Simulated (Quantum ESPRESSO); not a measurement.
# Calculated records

```
! title: Na3Be (Pm-3m): zone-centre phonons
! method: DFT LDA, scalar-relativistic, plane waves, PseudoDojo norm-conserving pseudopotentials
! program: Quantum ESPRESSO 7.5
! settings of one run: cutoff 88 Ry, 8×8×8 k-mesh, Marzari-Vanderbilt occupations, smearing width 0.02 Ry, response threshold 1.00e-18, q point (0, 0, 0)
! notes: The structure was built from a prototype and need not be the compound’s stable phase. These are harmonic frequencies at zero temperature: anharmonic shifts and linewidths and thermal expansion are left out. In a metal the frequencies hang on the k mesh and the smearing, most of all near Kohn anomalies. The runs are without spin polarisation, although the cell has an odd electron count or an open d or f shell, so a magnetic state was not tested.
! space group after relaxation: Pm-3m
! volume per atom: 23.8 Å³
! highest optical zone-centre mode (no LO-TO term): 195.3 cm⁻¹
! lowest optical zone-centre mode: 105.7 cm⁻¹
! imaginary optical modes at the zone centre (no q mesh in this session): none
CELL_PARAMETERS angstrom
4.56724 0.00000 0.00000
0.00000 4.56724 0.00000
0.00000 0.00000 4.56724
ATOMIC_POSITIONS crystal
Be 0.00000 0.00000 0.00000
Na 0.00000 0.50000 0.50000
Na 0.50000 0.00000 0.50000
Na 0.50000 0.50000 0.00000
```

Wall times in the study that this comes from, which may hold more runs than are used here (LDA, Na3Be, 4 atoms), on shared hosts:

| program | run | k-mesh | cutoff | hardware | wall time |
| --- | --- | --- | --- | --- | --- |
| Quantum ESPRESSO's pw.x | SCF | 4×4×4 | 88 Ry | 4 MPI ranks of Intel Xeon 6975P-C (Granite Rapids) | 7.3 s |
| Quantum ESPRESSO's pw.x | cell relaxation | 8×8×8 | 106 Ry | 4 MPI ranks of Intel Xeon 6975P-C (Granite Rapids) | 5.4 min |
| Quantum ESPRESSO's pw.x | SCF | 8×8×8 | 88 Ry | 4 MPI ranks of Intel Xeon 6975P-C (Granite Rapids) | 17 s |
| Quantum ESPRESSO's ph.x | phonons by linear response | 8×8×8 | 88 Ry | 4 MPI ranks of Intel Xeon 6975P-C (Granite Rapids) | 9.8 min |
| Quantum ESPRESSO's dynmat.x | zone-centre modes, IR and Raman | 8×8×8 | 88 Ry | 1 thread of Intel Xeon 6975P-C (Granite Rapids) | 0.69 s |
| Quantum ESPRESSO's dynmat.x | zone-centre modes, IR and Raman (altered settings) | 8×8×8 | 88 Ry | 1 thread of Intel Xeon 6975P-C (Granite Rapids) | 0.71 s |

Each time is that of one step. Some steps read the files of earlier runs, which need not all be listed here.

[Host names and launcher messages were left out of these logs when they were recorded.]

[Logs are printed without paths, hosts, clocks, repeated set-up lines and the standing remarks that a program may print on its own settings, such as how far it seeks lower states.]

[Hosts, paths, dates, database ids (printed as entryN), source tags and the programs' standing remarks are cut or masked in the printed files.]
